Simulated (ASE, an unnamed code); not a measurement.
# Ge/Sn superlattice along [111] (48 atoms): cost and accuracy of settings, part 2 of 2

Aim: see how far forces, energy and pressure of Ge/Sn superlattice along [111] (48 atoms) move when the settings change, and what each change costs. A setting counts as converged where the r.m.s. difference of forces stays under 1 % of the r.m.s. force.

unnamed code; Kohn-Sham DFT, PBE, PAW (set soft_2), plane waves.

The cell: 18 Ge and 30 Sn. The cell is under 6 Å thick along two periodic directions. The host structure and its lattice constant were typed by rule, without a check against the phase diagram.

So far. Step 4 (Cutoff 200 eV): Forces differ from the reference by 152 meV/Å r.m.s., 9.9 % of their size, far over a tolerance of 1 %; the energy by +6439 meV/atom and the pressure by +0.11 GPa. The setting is coarser than the default on purpose.

### 5. Γ point alone

Γ alone is the cheapest sampling; it is sound only if the cell is large enough.

input.yaml

```yaml
crystal:
  lattice:
    - [4.00081, 0.0, 0.0]
    - [-2.00041, 3.4648, 0.0]
    - [0.0, 0.0, 91.37467]
  atoms:
    [... the 48 atom lines of step 2 ...]
kpoints:
  mp_grid: { grid: [1, 1, 1] }
hamiltonian:
  xc: pbe
scf:
  occupations: { method: gaussian, width: 0.05 }
output:
  forces: true
  stress: true
  populations: true
  dos:
    method: { smearing: { sigma: 0.08 } }
    de: 0.1
    projected:
      site_lists:
        Ge: [0, 1, 2, 3, 4, 5, 6, 7, 8, 9, 10, 11, 12, 13, 14, 15, 16, 17]
        Sn: [18, 19, 20, 21, 22, 23, 24, 25, 26, 27, 28, 29, 30, 31, 32, 33, 34, 35, 36, 37, 38, 39, 40, 41, 42, 43, 44, 45, 46, 47]
  eigenvalues: true
```

Command:

```bash
dft run input.yaml --threads 4 --pin off --max-ram 8192MiB --backend cpu --events-out ev --progress --plain --runs-dir out
```

Numbers of over 12 decimals in the logs are rounded to 6 here.

What it wrote:

```text
[...]
Crystal: 48 atoms, lattice volume = 1266.636 Å³
Basis set: ecut = 420 eV, 24917 PW (Γ), exchange–correlation on 54×54×1250 points (8 copies of the dense FFT grid, shifted against one another)
Bands: 404, of which v1, the nominal top of the filled ones, is band 336 counted from 1 (335 counted from 0)
Symmetry: 1 space group operations
[...]
k-points: 1
[...]
SCF iter   1: F=—  HF=-257780.428521 eV  |F-HF|=—  |Δ(HF+E_count)|=         —  Δρ=3.31e-2  dr2=2.01e3  ethr=1.77e-3  ⟨swp⟩=5.0  Hψ=1625  notcnv=0  defer=40
[...]
SCF iter  36: F=-257777.586642 eV  HF=-257777.586642 eV  |F-HF|=8.12e-8  |Δ(HF+E_count)|=   5.38e-9  Δρ=5.80e-7  dr2=8.33e-8  ethr=1.49e-11  ⟨swp⟩=10.0  Hψ=1880  notcnv=0
SCF 1 converged in 36 iterations: F = -257777.586642 eV  dr2 = 8.33e-8
[...]
SCF converged after 36 iterations
Free energy (F): -257777.586642 eV
[...]
Internal energy: -257777.390039 eV  (E = F + TS)
E sigma→0 (E₀):  -257777.488340 eV
Entropy (-TS):   -0.196603 eV (-4.096 meV/atom)
Fermi energy:    10.326821 eV
[...]
--- Forces (eV/Å), atoms counted from 1 ---
  atom   1  Ge    -0.02883499     0.22768749     2.41554313
  atom   2  Ge    -0.11775139     0.10459162    -1.09547121
  atom   3  Ge     0.10688150    -0.08908317     1.24750950
  atom   4  Ge    -0.51676716    -0.13612716    -1.02451793
  atom   5  Ge     0.51428146     0.10041447     1.11262039
  atom   6  Ge     0.20471269     0.30566120    -1.02660310
  atom   7  Ge    -0.23596786    -0.27575900     0.86617409
  atom   8  Ge     0.25844459    -0.31490454    -0.93462713
  atom   9  Ge    -0.23829376     0.29296924     1.04906964
  atom  10  Ge    -0.28963805     0.03409674    -0.99934065
  atom  11  Ge     0.25992980    -0.01080013     0.93291854
  atom  12  Ge    -0.51161262     0.29223774    -1.07662604
  atom  13  Ge     0.50331238    -0.32105790     0.93101664
  atom  14  Ge     0.66026432     0.04052105    -0.88995637
[...]
atom  47  Sn     0.44443331    -0.52657848     4.48162279
  atom  48  Sn     0.06731831    -0.24247925    -2.42717077
  max |Σ_I F_I| component: 2.92e-5 eV/Å
--- Stress (GPa, compression-positive) ---
       52.760332       0.680642      -0.001821
        0.680642      54.174319       0.093344
       -0.001821       0.093344      20.756584
  P = ⅓ Tr σ = 42.5637 GPa (425.637 kbar)
--- Band table (eV) ---
[...]
--- Löwdin populations: 48 sites ---
  site symbol       q [e]
     0     Ge     14.2833
     1     Ge     13.9920
     2     Ge     13.9655
[...]
47     Sn     13.6627
  spilling = 0.002520 (of n_electrons = 672.000000)
```

Run time: 51 s. Hardware: 4 threads of Arm Neoverse V2, shared host; peak memory 1.8 GiB.

Forces differ from the reference by 654 meV/Å r.m.s., 42 % of their size, far over a tolerance of 1 %; the energy by +4808 meV/atom and the pressure by +26 GPa. The setting is coarser than the default on purpose.

### 6. Support functions medium

With localised support functions most steps grow linearly with size, though the diagonalisation grows faster unless the density matrix is cut; this run measures error and cost at this size. The level medium gives here a grid of 18×18×432 points and a radius of 4.56 Å.

This step: Kohn-Sham DFT, PBE, PAW (set soft_2), localised support functions (medium) (unnamed code).

input.yaml, the sections that differ from step 5:

```yaml
kpoints:
  mp_grid: { grid: [4, 4, 1] }
scf:
  occupations: { method: gaussian, width: 0.05 }
  eigensolver: { kind: { support_functions: { accuracy: medium } } }
  mixing: { beta: 0.2 }
  max_iter: 150
output:
  forces: true
  stress: true
# crystal, hamiltonian: as in step 5
```

What it wrote:

```text
Warning: scf.eigensolver.kind.support_functions: disabling space-group detection — the functions' gradient is summed over unrotated k-points, so no spatial operation reduces the k-mesh or symmetrises the density; time reversal is kept, so that k and −k are solved as one point where they differ and the mesh holds both, and exact exchange and, on two spinor components, a DFT+U term hold to it where the run has them: [...]
settings of this run that can trade accuracy for cost: scf.eigensolver.kind.support_functions [...]
[...]
Crystal: 48 atoms, lattice volume = 1266.636 Å³
Basis set: ecut = 420 eV, 24917 PW (Γ), exchange–correlation on 54×54×1250 points (8 copies of the dense FFT grid, shifted against one another)
Bands: 404, of which v1, the nominal top of the filled ones, is band 336 counted from 1 (335 counted from 0)
Symmetry: 1 space group operations
k-points: 10 of 16 (time reversal used)
[...]
Eigensolver: Support functions (medium, 18×18×432 points, laid for a spacing of at most 0.228497 Å, radius 4.555125 Å, 2 species' potentials softened for the grid, 2 wholly corrected for its errors in the mean over positions, 2 with the egg-box correction, energy correction by stochastic trace)
[...]
SCF iter   1: F=—  HF=-257954.002469 eV  |F-HF|=—  |Δ(HF+E_count)|=         —  Δρ=3.04e-2  dr2=5.45e1  ethr=1.00e-1
[...]
SCF iter  32: F=—  HF=-258008.438737 eV  |F-HF|=—  |Δ(HF+E_count)|=   2.20e-4  Δρ=5.71e-6  dr2=1.09e-6  ethr=6.29e-10  κ⁻¹=3.6e-5(r=7)
SCF iter  33: F=-258008.438945 eV  HF=-258008.438946 eV  |F-HF|=3.26e-7  |Δ(HF+E_count)|=   2.09e-4  Δρ=4.22e-6  dr2=8.50e-7  ethr=1.63e-10
SCF 1 converged in 33 iterations: F = -258008.450587 eV  dr2 = 8.50e-7
[...]
SCF converged after 33 iterations
Stability not checked: this state was not tested for a lower state beside it, because the mixer in use, unlike msr1, does not test its closes by its own steps (another_mixer; see scf.mixing.algorithm and scf.lower_state_search)
Free energy (F): -258008.450587 eV
[...]
Internal energy: -258008.432577 eV  (E = F + TS)
E sigma→0 (E₀):  -258008.441582 eV
Entropy (-TS):   -0.018010 eV (-0.375 meV/atom)
Fermi energy:    9.726161 eV
[...]
Σ components = -258008.450587   (vs F -258008.450587, Δ=0.00e0)
--- Forces (eV/Å), atoms counted from 1 ---
  atom   1  Ge    -0.30269108     0.10293815     0.43281421
  atom   2  Ge     0.17157469     0.05763126     0.01459053
  atom   3  Ge    -0.16673638    -0.05583839     0.03087234
  atom   4  Ge    -0.15535054    -0.09961934    -0.03433822
[...]
atom  48  Sn     0.31737803    -0.10354412    -1.35560363
  max |Σ_I F_I| component: 3.39e-3 eV/Å
--- Stress (GPa, compression-positive) ---
       22.450957       0.246279      -0.162156
        0.246279      23.029605       0.213026
       -0.162156       0.213026       4.444005
  P = ⅓ Tr σ = 16.6415 GPa (166.415 kbar)
--- Band table (eV; the first three rows and the last of 10) ---
[...]
guard bands above this table: 59 of the run's 404 bands (output.publish_guard_bands: true publishes all)
[...]
```

Elapsed: 6.7 min, on 4 threads; peak memory 2.5 GiB.

The program notes that the band table was not solved further than the SCF left it and it switched symmetry off.

Keys that differ from the reference: support_functions.accuracy = "medium", scf.max_iter = 150 and scf.mixing.beta = 0.2.

Forces differ from the reference by 0.62 meV/Å r.m.s., 0.04 % of their size, well within a tolerance of 1 %; the energy by -1.4 meV/atom.

### 7. All settings compared

Each row is set against the plane-wave reference (Kohn-Sham DFT, PBE, PAW (set soft_2), plane waves; r.m.s. force component 1.54 eV/Å). Energies are set beside the reference only for runs with its functional, potentials and electron count. The program adds a Pulay correction for the finite basis to its stress, so pressure follows the cutoff otherwise than in a code without one. Times are for 4 threads of Arm Neoverse V2, shared host. The reference's time includes the DOS, ELF and grids, which some other runs skip.

```csv
run,"Δ force, r.m.s. (meV/Å)",share of r.m.s. force (%),Δ energy (meV/atom),Δ pressure (GPa),cycles,time,host memory (GiB)
reference,-,-,-,-,11,6.6 min,5.0
cutoff 500 eV,0.36,0.0234,-1.09,-0.0049,11,9.8 min,6.0
cutoff 200 eV,152,9.89,6439,0.108,11,2.8 min,4.0
Γ point alone,654,42.5,4808,25.9,36,51 s,1.8
support functions medium,0.617,0.04,-1.42,-0.001,33,6.7 min,2.5
```

### 8. What the reference run shows

The comparisons rest on this run, so its electronic structure is set out here.

Length of the force by element:

```csv
element,coordination,atoms,mean length of the force (eV/Å),spread,least,most
Ge,all,18,0.439,0.321,0.178,1.66
Sn,all,30,3.32,0.428,1.40,3.68
```

Löwdin charges by element (they lack the spilled electrons, 0.029 e an atom on average):

```csv
element,coordination,atoms,mean charge (e),spread,least,most
Ge,all,18,-0.0071,0.0735,-0.226,0.0235
Sn,all,30,0.0513,0.059,0.0228,0.297
```

By region:

```csv
region,atoms,mean length of the force (eV/Å)
Ge,18,0.439
Sn,30,3.32
```

Density of states as counts of states in windows of 0.5 eV (from the Fermi level), total and the larger projections:

```csv
from (eV),to (eV),total,Sn p,Ge p,Sn s,Ge s
-10,-9.5,6.7,1.5,0.6,3.3,1.3
-9.5,-9,9.4,2.5,0.5,5.4,1.0
-9,-8.5,5.1,1.1,0.6,2.2,1.1
-8.5,-8,1.6,0.0,0.6,0.1,0.9
-8,-7.5,5.1,0.7,1.8,0.8,1.8
-7.5,-7,9.7,3.1,1.7,3.0,1.7
-7,-6.5,7.2,1.8,1.3,2.6,1.4
-6.5,-6,7.6,3.2,0.6,3.2,0.6
-6,-5.5,3.2,1.4,0.4,1.0,0.4
-5.5,-5,2.7,1.0,0.5,0.8,0.5
-5,-4.5,2.7,0.9,0.6,0.8,0.5
-4.5,-4,7.4,1.5,4.2,1.0,0.7
-4,-3.5,25.4,15.5,7.0,2.1,0.4
-3.5,-3,13.3,8.6,3.8,0.6,0.2
-3,-2.5,8.6,4.6,3.6,0.3,0.1
-2.5,-2,12.7,6.0,6.3,0.3,0.1
-2,-1.5,11.8,6.8,4.5,0.3,0.1
-1.5,-1,12.0,8.0,3.6,0.2,0.1
-1,-0.5,7.8,5.5,2.0,0.1,0.1
-0.5,0,3.5,2.0,0.7,0.6,0.1
0,0.5,6.4,4.0,0.7,0.9,0.6
0.5,1,12.8,6.9,1.9,2.2,1.2
1,1.5,10.5,3.5,3.3,1.4,1.5
1.5,2,13.0,4.8,3.3,2.3,1.5
2,2.5,11.4,5.4,1.9,2.1,0.8
2.5,3,13.3,6.3,2.3,2.0,0.7
```

Between -25 and -10 eV lie 508 more states.

The levels nearest the highest filled one (over half full), pooled over k-points and spins:

```csv
level less the highest filled one (eV),occupation
-0.0459,1.86
-0.0351,1.75
-0.0206,1.54
-0.0199,1.53
-0.0063,1.27
0,1.13
0.0059,0.997
0.0327,0.447
0.0353,0.404
0.0371,0.376
0.0451,0.266
0.0498,0.213
```

Planar average of the electrostatic potential energy along the normal, with the Fermi level as zero, after a running mean with a triangular window 4 Å wide at its base:

```csv
height (Å),potential energy (eV)
0.0,-4.17
2.6,-4.88
5.3,-4.22
7.9,-3.42
10.5,-3.85
13.2,-4.61
15.5,-4.61
18.1,-3.88
20.8,-3.52
23.4,-3.87
26.0,-4.75
28.7,-4.48
31.3,-1.28
33.9,-2.33
36.5,-2.83
39.2,-1.06
41.8,-2.95
44.4,-2.27
46.8,-1.58
49.4,-3.45
52.0,-1.12
54.7,-2.22
57.3,-3.05
59.9,-0.99
62.6,-2.76
65.2,-2.43
67.8,-1.13
70.5,-3.28
73.1,-1.80
75.7,-1.55
78.1,-3.15
80.7,-0.96
83.3,-2.69
86.0,-2.69
88.6,-0.76
91.2,-4.32
```

Electrostatic potential energy in the ca plane at fractional y = 0.001, with atoms of Ge and Sn within 0.2 Å of it. With pseudopotentials it is smooth inside the atoms' cores, unlike the true potential.

Ten even steps from '0' (-13 eV) to '9' (13 eV), each cell a mean:
```
40000389999999999998429982587269943799999999
62001689999999999998623523788424315899999999
87556899999999999999863347899753357899999988
99888889999888889998877788999987777889999887
99988788998777788998778899999998876789999876
99988788998777778998778899999999876789999876
99988889998877789998877889999998877789999877
98778899999888899999876668999876667899999988
75224799999999999998742225898622236899999999
50000489999999999998516852687348824799999999
30000289999999999998439992586289962799999999
```
Columns run along c (16.0 Å, from fractional 0.23 to 0.41 of the cell; values clipped at the 3rd and 97th percentile), rows up along a (4.0 Å). Atoms in or near the plane, at fractional coordinates: Ge at (0.24, 0.00), Sn at (0.32, 0.99), Sn at (0.36, 0.00).

ELF in the ca plane at fractional y = 0.001, with atoms of Ge and Sn within 0.2 Å of it. It is the smooth field of the valence electrons, not physical close to the nuclei.

Values, 6 rows by 16 columns, each cell a mean:
```
0.36 0.23 0.27 0.03 0.07 0.05 0.07 0.29 0.10 0.38 0.44 0.11 0.29 0.14 0.03 0.09
0.41 0.58 0.36 0.16 0.41 0.33 0.15 0.47 0.40 0.36 0.38 0.39 0.49 0.28 0.16 0.38
0.17 0.48 0.38 0.36 0.68 0.60 0.30 0.47 0.47 0.13 0.11 0.38 0.40 0.38 0.31 0.48
0.23 0.54 0.38 0.32 0.66 0.57 0.27 0.49 0.50 0.18 0.17 0.43 0.44 0.37 0.28 0.48
0.43 0.50 0.33 0.10 0.31 0.25 0.12 0.41 0.32 0.39 0.42 0.32 0.43 0.23 0.10 0.28
0.32 0.17 0.25 0.02 0.04 0.03 0.06 0.26 0.05 0.37 0.42 0.05 0.26 0.12 0.02 0.05
```
Columns run along c (16.0 Å, from fractional 0.23 to 0.41 of the cell), rows up along a (4.0 Å). Atoms in or near the plane, at fractional coordinates: Ge at (0.24, 0.00), Sn at (0.32, 0.99), Sn at (0.36, 0.00).

Mean Löwdin charges: Ge -0.01, Sn +0.05 e. Charges this small depend on the projection, at times even in sign. Within 0.4 eV of the Fermi level the largest share is Sn p (63 % of the projected weight).

### 9. Distances and neighbours

These statistics describe the geometry on which the runs were made.

Density 6.38 g/cm³, 26.39 Å³ an atom.

Pair distribution functions g(r), in bins of 0.1 Å:

```csv
r (Å),total,Sn-Sn,Sn-Ge,Ge-Ge
2.35,0.00,0.00,0.00,0.00
2.45,6.24,2.56,0.94,34.10
2.55,5.16,12.20,0.87,0.00
2.65,0.00,0.00,0.00,0.00
2.75,0.00,0.00,0.00,0.00
2.85,0.00,0.00,0.00,0.00
2.95,0.00,0.00,0.00,0.00
3.05,0.74,1.90,0.00,0.00
3.15,0.62,1.60,0.00,0.00
3.25,0.00,0.00,0.00,0.00
3.35,0.00,0.00,0.00,0.00
3.45,0.00,0.00,0.00,0.00
3.55,0.00,0.00,0.00,0.00
3.65,0.00,0.00,0.00,0.00
3.75,0.00,0.00,0.00,0.00
3.85,0.00,0.00,0.00,0.00
3.95,1.50,0.00,0.24,9.85
4.05,9.07,12.40,0.12,29.60
4.15,0.15,0.00,0.32,0.00
4.25,0.00,0.00,0.00,0.00
4.35,0.00,0.00,0.00,0.00
4.45,0.09,0.00,0.19,0.00
4.55,0.04,0.00,0.09,0.00
4.65,3.76,2.15,0.43,19.40
4.75,5.45,10.20,0.58,8.63
4.85,0.22,0.29,0.24,0.00
4.95,0.00,0.00,0.00,0.00
5.05,2.77,7.10,0.00,0.00
5.15,0.30,0.77,0.00,0.00
5.25,0.00,0.00,0.00,0.00
5.35,0.06,0.00,0.13,0.00
5.45,0.03,0.00,0.06,0.00
5.55,0.08,0.22,0.00,0.00
5.65,2.33,2.38,0.35,8.76
5.75,0.21,0.14,0.17,0.57
5.85,0.00,0.00,0.00,0.00
5.95,0.02,0.00,0.05,0.00
6.05,0.05,0.00,0.10,0.00
6.15,4.33,5.18,0.64,14.30
6.25,2.10,4.62,0.34,0.96
6.35,0.02,0.00,0.05,0.00
6.45,0.00,0.00,0.00,0.00
6.55,0.00,0.00,0.00,0.00
6.65,0.00,0.00,0.00,0.00
```

Bonds by pair of elements; cutoffs follow the first minimum of g(r), held within bounds set by covalent radii, and pairs that aren't listed don't count as bonded:

```csv
pair A-B,cutoff (Å),bonds,mean length (Å),spread (Å),shortest (Å),B about A,A about B
Sn-Sn,2.84,42,2.53,0.027,2.48,2.8,2.8
Sn-Ge,3.03,6,2.48,0.053,2.41,0.2,0.333
Ge-Ge,2.88,33,2.45,0.02,2.41,3.67,3.67
```

How many atoms have how many bonded neighbours:

```csv
element,mean,3,4
Ge,4,0,18
Sn,3,30,0
```

Rings of the network by King's shortest-path rule, up to 12 atoms, one path for each pair of neighbours; H, halogens, alkali and alkaline-earth atoms are left out, and the last column divides by all other atoms, bonded or not:

```csv
ring size (atoms),rings,per network atom
6,50,1.04
```

Counting bonds as in the table, all Ge atoms have 4 and all Sn atoms have 3 bonded neighbours. All rings counted have 6 atoms.

Local excerpt of 11 atoms (numbers count through the whole input) about Sn47, which bears the longest force; x, y, z are measured from there.

```csv
atom,x,y,z,distance (Å),bonds,Löwdin charge (e),Fx,Fy,Fz (eV/Å)
Sn47,0.00,0.00,0.00,0.00,3,0.05,0.14,-0.65,3.62
Sn46,-1.99,1.11,-1.02,2.50,3,0.02,-0.16,0.65,-3.39
Sn46,2.01,1.11,-1.02,2.51,3,0.02,-0.16,0.65,-3.39
Sn46,0.01,-2.36,-1.02,2.57,3,0.02,-0.16,0.65,-3.39
Sn48,-0.04,-0.01,3.15,3.15,3,0.24,0.32,-0.10,-1.36
Sn47,-2.00,-3.46,0.00,4.00,3,0.05,0.14,-0.65,3.62
Sn47,2.00,3.46,0.00,4.00,3,0.05,0.14,-0.65,3.62
Sn47,2.00,-3.46,0.00,4.00,3,0.05,0.14,-0.65,3.62
Sn47,-2.00,3.46,0.00,4.00,3,0.05,0.14,-0.65,3.62
Sn47,-4.00,0.00,0.00,4.00,3,0.05,0.14,-0.65,3.62
Sn47,4.00,0.00,0.00,4.00,3,0.05,0.14,-0.65,3.62
```

The column of bonds counts only the pairs Sn-Sn within 2.84 Å, Sn-Ge within 3.03 Å, Ge-Ge within 2.88 Å; other neighbours, such as metal atoms beside each other in a compound, aren't counted, and periodic images can show an atom twice.

### 10. Summary of results

```yaml
free_energy_per_atom: -5375.1746 eV/atom
density: 6.383 g/cm³
pressure: 16.64 GPa
r_m_s_force_component: 1.54 eV/Å
wall_time_of_the_5_dft_runs: 27 min
```

In words: Tightening the reference moves its forces by 0.023 % with a cutoff of 500 eV, within the tolerance. No finished run tests a denser k-mesh on its own, so convergence there is open, and in a cell without a clear gap sampling can be the largest error. Of the other numerical variants, support functions medium (0.04 %) stays within 1 % of the reference; cutoff 200 eV (9.9 %) and Γ point alone (42 %) lie over 1 %. Differences between support functions and plane waves include what basis error the plane-wave run still has.

17 levels are partly filled, by over 2 % (on the run's k-points): no clear gap opens at this level. Levels of broken or missing bonds inside a gap of the host would look the same. Counting bonds as in the table, all Ge atoms have 4 and all Sn atoms have 3 bonded neighbours.

Caveats: The geometry was built by rule, was displaced at random and isn't relaxed at this level: its force components are 1.5 eV/Å r.m.s. The stress is far from hydrostatic: its diagonal is 22.5, 23.0, 4.4 GPa, compression counted positive. The pressure of 17 GPa belongs to a cell and atoms that aren't relaxed at this level.

[Logs are printed without paths, hosts, clocks, repeated set-up lines and the standing remarks that a program may print on its own settings, such as how far it seeks lower states.]

[Hosts, paths, dates, database ids (printed as entryN), source tags and the programs' standing remarks are cut or masked in the printed files.]
